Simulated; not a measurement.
# Phonon-limited resistivity of MoW2 in the C11b ordering, part 2 of 5

Each step names its level of theory.

So far. Step 2 (Relaxation): The largest force is now 0.0018 eV/Å and the largest stress component 0.016 GPa. Step 3 (Relaxing tightly for phonons): The largest force is now 1.4e-4 eV/Å and the largest stress component 0.0015 GPa, small enough for phonons. The relaxed cell has a = 3.178, c = 9.519 Å (conventional setting).

The structure was built from a prototype and need not be the compound's stable phase.

## 4. Phonons by linear response: q 2×2×2, k 6×6×6

Level of this step: DFT PBE, scalar-relativistic, plane waves, PAW.

Before any scattering is computed, the phonons show whether the structure is a minimum.

input.yaml

```yaml
crystal:
  lattice:
    - [3.1777359903, 0.0, -1.6778e-06]
    - [0.0, 3.1777359903, -1.6778e-06]
    - [1.5888705081, 1.5888705081, 4.759554415]
  atoms:
    - { symbol: Mo, position: [0.0, 0.0, 0.0] }
    - { symbol: W, position: [0.6664693968, 0.6664693968, 0.6670612063] }
    - { symbol: W, position: [0.3335306032, 0.3335306032, 0.3329387937] }
kpoints:
  mp_grid: { grid: [6, 6, 6] }
hamiltonian:
  xc: pbe
scf:
  occupations: { method: methfessel_paxton, width: 0.2 }
output:
  eigenvalues: true
phonons:
  method: dfpt
  qmesh: [2, 2, 2]
  temperatures: { t_max: 1000, t_step: 50 }
  qpath:
    path:
      - [[0.0, 0.0, 0.0], [0.5, 0.5, 0.5], [0.5, 0.5, 0.75], [0.5, 0.0, 0.5], [0.0, 0.0, 0.0], [0.0, 0.0, 0.5], [0.44427979, 0.0, 0.7221399]]
      - [[0.55572021, 0.0, 0.2778601], [0.0, 0.0, 0.0]]
      - [[0.5, 0.5, 0.5], [0.55572021, 0.44427979, 0.5]]
      - [[0.44427979, 0.44427979, 0.94427979], [0.0, 0.0, 0.5]]
    npoints: 10
```

Launch:

```
dft run input.yaml --threads 4 --pin off --max-ram 8192MiB --backend cpu --events-out ev --progress --plain --runs-dir out
```

Numbers of over 12 decimals in the logs are rounded to 6 here.

What it wrote:

```text
Warning: phonons: the dynamical matrix that this run interpolates holds no multipole term above the dipole-dipole one, and a site of this crystal is no centre of inversion, so its interpolated transverse optical and acoustic branches and sound speeds can stay off near Gamma, and the density of states and the thermodynamics with them. What a run solves at a wave vector of phonons.qpoints, Gamma apart, where the deck admits one, is free of this, and under fd what a larger phonons.supercell samples
[...]
Crystal: 3 atoms, lattice volume = 48.062 Å³
Basis set: ecut = 420 eV, 963 PW (Γ), exchange–correlation on 72×72×72 points (8 copies of the dense FFT grid, shifted against one another)
Bands: 26, of which v1, the nominal top of the filled ones, is band 21 counted from 1 (20 counted from 0)
Symmetry: 16 space group operations
k-points: 30 of 216
[...]
SCF iter   1: F=—  HF=-25725.690965 eV  |F-HF|=—  |Δ(HF+E_count)|=         —  Δρ=2.43e-3  dr2=4.69e-3  ethr=1.77e-3  ⟨swp⟩=4.9  Hψ=3153  notcnv=0
[...]
SCF iter   8: F=-25725.690876 eV  HF=-25725.690876 eV  |F-HF|=3.64e-12  |Δ(HF+E_count)|=    0.00e0  S|Δr|=    0.00e0  Δρ=6.41e-8  dr2=2.60e-12  ethr=1.00e-12  ⟨swp⟩=6.7  Hψ=3324  notcnv=0
SCF 1 converged in 8 iterations: F = -25725.690876 eV  dr2 = 2.60e-12
[...]
SCF iter   1: F=—  HF=-25725.690876 eV  |F-HF|=—  |Δ(HF+E_count)|=         —  Δρ=2.72e-7  dr2=4.26e-11  ethr=9.51e-9  ⟨swp⟩=3.9  Hψ=5538  notcnv=0
eigensolver tolerance schedule: the retry pair's looser diagonalisation over-reported the residual by 93893.87 of it (diagonalisation noise at 0.40 of the residual, at the tolerance the schedule requests for it); recorded, not acted on — ethr = c·dr2/N_el stays at c = 1.0e-1
[...]
SCF iter   2: F=—  HF=-25725.690876 eV  |F-HF|=—  |Δ(HF+E_count)|=   5.06e-9  S|Δr|=    0.00e0  Δρ=2.00e-7  dr2=2.05e-11  ethr=1.00e-12  ⟨swp⟩=3.0  Hψ=1649  notcnv=0
SCF iter   3: F=-25725.690876 eV  HF=-25725.690876 eV  |F-HF|=3.64e-12  |Δ(HF+E_count)|=  3.64e-12  S|Δr|=    0.00e0  Δρ=1.11e-7  dr2=6.01e-12  ethr=1.00e-12  ⟨swp⟩=2.6  Hψ=1684  notcnv=0
SCF 2 converged in 3 iterations: F = -25725.690876 eV  dr2 = 6.01e-12
phonons: the bands overlap, so this run is a metal and interpolates without the dipole-dipole term. If the crystal is really an insulator or semiconductor, its LO-TO splitting is missing
NSCF: frozen V_eff on 30 k-points
[...]
DFPT response loops at q = (0, 0, 0) (fractional): preconditioner auto → Kerker (q_TF=auto, 2.668 Å⁻¹) (partly filled bands, converged f_vac=0.000); β = 1.00, the filter's whole step (`scf.mixing.beta` (0.50) is not read by the response loops under this deck's `scf.mixing.preconditioner`; to damp them name `kerker` or `kerker_dos`, under which they read `scf.mixing.beta`, and type it under 1.00, their step now; both keys bind the ground state too); Broyden in place of MSR1
[...]
SCF converged after 8 iterations
Stability not checked: this state was not tested for a lower state beside it, because cold or Methfessel-Paxton smearing, or corrected tetrahedra, fill the levels in a way that the test cannot read (fill_not_monotonic; see scf.lower_state_search)
Free energy (F): -25725.690876 eV
[...]
Internal energy: -25725.687733 eV  (E = F + TS)
E sigma→0 (E₀):  -25725.690090 eV
Entropy (-TS):   -0.003142 eV (-1.047 meV/atom)
Fermi energy:    21.735816 eV
[...]
--- Band table (eV; the first three rows and the last of 30) ---
  k-point 0: bands = [... 17 lower, 20.4638, 20.4811, 20.4811, 22.3900, 22.3900, 22.7554, 22.7554, 23.7187, ... 1 higher]
  k-point 1: bands = [... 17 lower, 20.4554, 20.4554, 20.5925, 21.5528, 21.5528, 23.3484, 23.3871, 23.8491, ... 1 higher]
  k-point 2: bands = [... 17 lower, 20.4303, 20.4303, 20.9035, 20.9035, 20.9706, 22.3164, 22.4346, 24.1936, ... 1 higher]
  k-point 29: bands = [... 17 lower, 18.8124, 19.2327, 21.1112, 22.1502, 23.6601, 24.0206, 24.0396, 24.7826, ... 1 higher]
--- Phonons (Γ-DFPT): 4 representative perturbations + reference (Σ response iterations 12) ---
  ASR residual: 2.642e-5 → 0.000e0 eV/Å²; symmetrization residual: 1.001e-5 eV/Å²
  ASR residual per site (eV/Å²): 2.64e-5 3.38e-6 3.38e-6
  Γ frequencies (cm⁻¹): 0.00 0.00 0.00 137.28 137.28 169.41 169.41 203.38 246.61
--- Phonons (arbitrary-q DFPT): 4 irreducible q on the 2×2×2 mesh ---
  q = [0.0000, 0.0000, 0.0000] (star 1, of the zone-centre solve; hermiticity 1.10e-6, symmetrization 1.50e-7): -0.00 0.00 0.00 137.28 137.28 169.41 169.41 203.38 246.61
  q = [0.0000, 0.0000, -0.5000] (star 1, 4 solved perturbations in 272 linear systems a pass and spin channel, the states on 112 of 216 k-point pairs; hermiticity 7.37e-6, symmetrization 1.74e-5): 89.66 89.66 105.26 105.26 140.39 154.52 170.96 170.96 201.60
[...]
sum rule: each row above includes the acoustic sum rule's correction from the zone centre's row sums; it moved no ω² by more than (0.27 cm⁻¹)²
  mesh force constants: q→R imaginary residual 2.14e-17; ASR residual 2.642e-5 → 0.000e0 eV/Å²; symmetrization residual 2.487e-14 eV/Å²
  interpolated dispersion: 94 rows × 9 modes
  density of states and harmonic sums: on the 20×20×14 q-mesh, interpolated from the force constants of a 2×2×2 supercell (no non-analytic term)
  largest difference from the sums on the solved wave vectors: F 6.60e-2 eV, S 9.83e-5 and C_V 3.23e-5 eV/K
  zero-point energy: 0.093717 eV/cell   skipped modes (ω ≤ 0): 3   left out of the sums: 5.95e-5 of the cell's modes: C_V's classical limit lies that fraction below 3 k_B per atom; for a crystal, a wire or a layer, F and S can be off by more, and a phonons.interpolated_qmesh denser along its periods is the remedy for the sampling
```

Run time: 35 s. Hardware: 4 threads of Intel Xeon Platinum 8375C at 2.90GHz (Ice Lake), shared host; peak memory 0.82 GiB; 2.2 min of CPU time.

Reading the cycles: dr2 is the Hartree energy of the density residual (eV), the measure of convergence; HF is the Harris–Foulkes estimate of the energy, which meets the free energy F at convergence.

Numbers from this step:

* zero point energy: 0.09372 eV/cell
* share of imaginary modes in the plain interpolation between solved wavevectors: 0
* highest frequency, solved or plainly interpolated: 262.0 cm⁻¹
* Debye temperature (second moment): 324 K

Solved on the 2×2×2 mesh alone; all other wavevectors are interpolated. The phonon branches at the labelled points (cm⁻¹):

```tsv
point	branch 1	branch 2	branch 3	branch 4	branch 5	branch 6	branch 7	branch 8	branch 9
Γ	0	0	0	137	137	169	169	203	247
halfway	102	123	141	148	166	179	213	218	240
X	139	153	154	171	183	188	225	244	255
halfway	142	154	154	167	184	187	226	246	253
P	147	154	154	162	185	185	226	250	250
halfway	134	142	146	152	176	178	218	233	255
N	100	129	131	144	166	170	193	237	262
halfway	86	90	124	132	158	166	175	222	244
Γ	0	0	0	137	137	169	169	203	247
halfway	53	53	90	127	127	170	170	175	234
M	90	90	105	105	140	154	171	171	202
halfway	91	111	122	129	144	170	174	211	213
S	100	123	128	145	166	171	196	235	257
jump to S0	100	123	128	145	166	171	196	235	257
halfway	85	97	124	140	162	163	177	232	245
Γ	0	0	0	137	137	169	169	203	247
jump to X	139	153	154	171	183	188	225	244	255
halfway	139	153	154	170	183	187	225	244	254
R	139	152	154	170	182	184	225	243	253
jump to G	139	152	154	170	182	184	225	243	253
halfway	122	126	130	146	148	165	207	216	218
M	90	90	105	105	140	154	171	171	202
```

The phonon branches as a text plot (rows in cm⁻¹; labels by their first letter):

```
    257 |         ***  *******                ****     **
    246 |*****   ******       ********       *  **********
    235 |     ****     *********      *       **         **
    224 |     ** ****** *       *      *    **     *   *****
    213 |   ***          *                 **       *      ****
    202 |*** *            *      ****   ****         **     ** **
    191 |   *  ******      ***       *    *  ****      *      *
    180 |  *  * ***********   *  *          *    ***** **      *
    169 |*******  ***    ******************* ****************   *
    158 |    * **********       *      * *** ** ****   ** ** ****
    147 |  ** ***** ************ *      *  **  *    **  *******
    136 |******* ***   ******   ******  *** ***     ******** * **
    126 |     * *        * **** *     **   ** ***  *       ****
    115 |   *  *          *   **       *  ****  ****         ***
    104 |    **            *****        ****   ***            * *
     93 |                       *     *  ******   * *          **
     82 |  ***                  **      *          *
     71 |   *                          *           *
     60 |  *                     **  *              **
     49 |  *                          *
     38 | *                       *                  *
     27 | *                        * *                *
     16 |                          **                 *
      5 |*                          *
         Γ         X P      N       Γ   M     S|S    Γ|R|G      M
```

Lowest modes at the softest wavevector of the mesh. Modes at q = (0.000, 0.000, 0.500), with each element's share of the kinetic energy:

```tsv
mode	frequency (cm⁻¹)	Mo %	W %
1	89.7	0	100
2	89.7	0	100
3	105.3	33	67
4	105.3	33	67
5	140.4	7	93
6	154.5	0	100
```

Displacements in mode 1 (89.7 cm⁻¹), the largest set to 1, in the home cell (x, y, z of the real part, then of the imaginary part):
```
Mo1  0.00  0.00  0.00  0.00  0.00  0.00
W2   1.00  0.28  0.00  0.03 -0.10  0.00
W3   1.00  0.28  0.00  0.03 -0.10  0.00
```

Displacements in mode 6 (154.5 cm⁻¹), the largest set to 1, in the home cell:
```
Mo1 0.00 0.00 0.00
W2  0.00 0.00 1.00
W3  0.00 0.00 1.00
```

Among the solved wavevectors the lowest mode, translations apart, is 89.7 cm⁻¹, so these are real on this k mesh.

## 5. Resistivity: q 2×2×2, k 6×6×6, scattering 8×8×8

The cheapest meshes give a first estimate and the cost of a run.

Edit input.yaml of step 4 so:

```diff
@@ -28 +28,5 @@
     npoints: 10
+  electrical_resistivity:
+    mesh: [8, 8, 8]
+    temperatures: [20.0, 50.0, 77.0, 100.0, 150.0, 200.0, 300.0, 400.0, 600.0, 800.0]
+  electron_occupations: "off"
```

What it wrote:

```text
[...]
Crystal: 3 atoms, lattice volume = 48.062 Å³
Basis set: ecut = 420 eV, 963 PW (Γ), exchange–correlation on 72×72×72 points (8 copies of the dense FFT grid, shifted against one another)
Bands: 26, of which v1, the nominal top of the filled ones, is band 21 counted from 1 (20 counted from 0)
Symmetry: 16 space group operations
k-points: 30 of 216
[...]
SCF iter   1: F=—  HF=-25725.690965 eV  |F-HF|=—  |Δ(HF+E_count)|=         —  Δρ=2.43e-3  dr2=4.69e-3  ethr=1.77e-3  ⟨swp⟩=4.9  Hψ=3153  notcnv=0
[...]
SCF iter   8: F=-25725.690876 eV  HF=-25725.690876 eV  |F-HF|=3.64e-12  |Δ(HF+E_count)|=    0.00e0  S|Δr|=    0.00e0  Δρ=6.41e-8  dr2=2.60e-12  ethr=1.00e-12  ⟨swp⟩=6.7  Hψ=3324  notcnv=0
SCF 1 converged in 8 iterations: F = -25725.690876 eV  dr2 = 2.60e-12
[...]
SCF iter   3: F=-25725.690876 eV  HF=-25725.690876 eV  |F-HF|=3.64e-12  |Δ(HF+E_count)|=  3.64e-12  S|Δr|=    0.00e0  Δρ=1.11e-7  dr2=6.01e-12  ethr=1.00e-12  ⟨swp⟩=2.6  Hψ=1684  notcnv=0
SCF 2 converged in 3 iterations: F = -25725.690876 eV  dr2 = 6.01e-12
[...]
SCF iter   1: F=—  HF=-25725.690965 eV  |F-HF|=—  |Δ(HF+E_count)|=         —  Δρ=2.43e-3  dr2=4.69e-3  ethr=1.77e-3  ⟨swp⟩=4.9  Hψ=3153  notcnv=0
[...]
SCF iter   8: F=-25725.690876 eV  HF=-25725.690876 eV  |F-HF|=3.64e-12  |Δ(HF+E_count)|=    0.00e0  S|Δr|=    0.00e0  Δρ=6.40e-8  dr2=2.62e-12  ethr=1.00e-12  ⟨swp⟩=3.0  Hψ=1721  notcnv=0
SCF 3 converged in 8 iterations: F = -25725.690876 eV  dr2 = 2.62e-12
[...]
SCF converged after 8 iterations
[...]
Free energy (F): -25725.690876 eV
[...]
Internal energy: -25725.687733 eV  (E = F + TS)
E sigma→0 (E₀):  -25725.690090 eV
Entropy (-TS):   -0.003142 eV (-1.047 meV/atom)
Fermi energy:    21.735816 eV
[...]
--- Band table (eV; the first three rows and the last of 30) ---
  k-point 0: bands = [... 17 lower, 20.4638, 20.4811, 20.4811, 22.3900, 22.3900, 22.7554, 22.7554, 23.7187, ... 1 higher]
  k-point 1: bands = [... 17 lower, 20.4554, 20.4554, 20.5925, 21.5528, 21.5528, 23.3484, 23.3871, 23.8491, ... 1 higher]
  k-point 2: bands = [... 17 lower, 20.4303, 20.4303, 20.9035, 20.9035, 20.9706, 22.3164, 22.4346, 24.1936, ... 1 higher]
  k-point 29: bands = [... 17 lower, 18.8124, 19.2327, 21.1112, 22.1502, 23.6601, 24.0206, 24.0396, 24.7826, ... 1 higher]
[...]
ASR residual: 6.731e-5 → 0.000e0 eV/Å²; symmetrization residual: 3.076e-7 eV/Å²
  ASR residual per site (eV/Å²): 6.73e-5 7.79e-6 7.79e-6
  Γ frequencies (cm⁻¹): 0.00 0.00 0.00 137.28 137.28 169.41 169.41 203.38 246.61
--- Phonons (arbitrary-q DFPT): 4 irreducible q on the 2×2×2 mesh ---
[...]
interpolated dispersion: 94 rows × 9 modes
[...]
--- Electrical resistivity: potentials and phonons of a 2×2×2 supercell ---
  scattering by harmonic phonons alone, with no dipole-dipole term; scattering by other electrons, impurities, surfaces and spin disorder is left out, and so is spin–orbit coupling
  the resistivity is that of a variational response, whose dependence on the energy is improved iteratively
  at the Fermi level of each mesh (of a tensor a third of its trace):
           mesh   spin    states/(eV spin)  plasma energy (eV)         λ      λ_tr    ħω_log (meV)
          8×8×8                     0.8204              7.3286    0.4085    0.3920          19.440
          4×4×4                     0.7058              5.6977    0.3612    0.3712          19.539
  resistivity on the deck's mesh, µΩ·cm:
     T (K)       trace/3  mesh converged            xx            yy            zz    lowest order   relaxation time
     20.00     2.2273e-3              no     2.1887e-3     2.1887e-3     2.3045e-3       4.5497e-3         2.8858e-3
     50.00     2.3812e-1              no     2.4119e-1     2.4119e-1     2.3198e-1       3.5335e-1         2.5794e-1
     77.00     9.1826e-1              no     9.3335e-1     9.3335e-1     8.8807e-1        1.1349e0         9.8229e-1
    100.00      1.6677e0              no      1.6982e0      1.6982e0      1.6066e0        1.9178e0          1.7731e0
    150.00      3.3442e0              no      3.4137e0      3.4137e0      3.2050e0        3.6354e0          3.5314e0
    200.00      4.9251e0              no      5.0338e0      5.0338e0      4.7076e0        5.2738e0          5.1853e0
    300.00      7.8323e0              no      8.0141e0      8.0141e0      7.4688e0        8.3673e0          8.2268e0
    400.00      1.0557e1              no      1.0805e1      1.0805e1      1.0060e1        1.1346e1          1.1078e1
    600.00      1.5755e1              no      1.6122e1      1.6122e1      1.5023e1        1.7201e1          1.6519e1
    800.00      2.0738e1              no      2.1200e1      2.1200e1      1.9813e1        2.2996e1          2.1734e1
  mean free path at 20 K (of a tensor a third of its trace): 48064 nm by what each carries, 35196 by the Fermi surface alone
[...]
the resistivity times a path that all electrons share, by the Fermi surface of the deck's mesh alone (a third of the trace): 7.826e-16 Ω·m²
  not converged in the mesh (λ; λ_tr; the resistivity at 20 K by 27.20 %; the resistivity at 50 K by 77.49 %; the resistivity at 77 K by 82.28 %; the resistivity at 100 K by 83.62 %; the resistivity at 150 K by 86.20 %; the resistivity at 200 K by 89.40 %; the resistivity at 300 K by 95.87 %; the resistivity at 400 K by 101.35 %; the resistivity at 600 K by 106.98 %; the resistivity at 800 K by 110.16 %): between nei [...]
  vibrations of 8 cells: unjudged by the run; compare a larger repeat
  the changes of the potential over all sites missed a rigid shift's by 0.00 % (the site terms' by 0.05 %)
  between the force constants' wavevectors the phonons are obtained by Fourier interpolation alone: phonons.electron_occupations is off
```

Elapsed: 79 s, on 4 threads; peak memory 0.91 GiB.

Numbers from this step:

* resistivity at 300 K: 7.832 μΩ cm, mean of the axes
* coupling constant λ: 0.4085
* density of states at the Fermi level: 0.8204 states/eV a spin and cell
* log mean phonon energy ħω_log: 19.44 meV
* transport coupling constant λ_tr: 0.3864, 0.3864, 0.4032 (xx, yy, zz)
* Drude plasma energy: 7.228, 7.228, 7.526 eV (xx, yy, zz)
* resistivity times mean free path: 8.061, 8.061, 7.357 × 10⁻¹⁶ Ω m² (xx, yy, zz)
* second-moment phonon energy ħω₂: 20.86 meV, from the broadened α²F curve

Phonon-limited, linearised Boltzmann equation on a 8x8x8 mesh. Resistivity against temperature; values in μΩ cm:

```tsv
temperature (K)	along x	along z
20	0.00219	0.00231
50	0.241	0.232
77	0.933	0.888
100	1.70	1.61
150	3.41	3.21
200	5.03	4.71
300	8.01	7.47
400	10.8	10.1
600	16.1	15.0
800	21.2	19.8
```

By its own test the run is not converged in the mesh. λ = 0.408 and 7.83 μΩ cm at 300 K. The run's own test puts 96 % between its two finest meshes on the component of the resistivity at 300 K that moves most, so it is not converged. By the run's own test λ moves by 12 % between its two finest scattering meshes.

[end of part 2 of 5]

[Logs are printed without paths, hosts, clocks, repeated set-up lines and the standing remarks that a program may print on its own settings, such as how far it seeks lower states.]

[Hosts, paths, dates, database ids (printed as entryN), source tags and the programs' standing remarks are cut or masked in the printed files.]
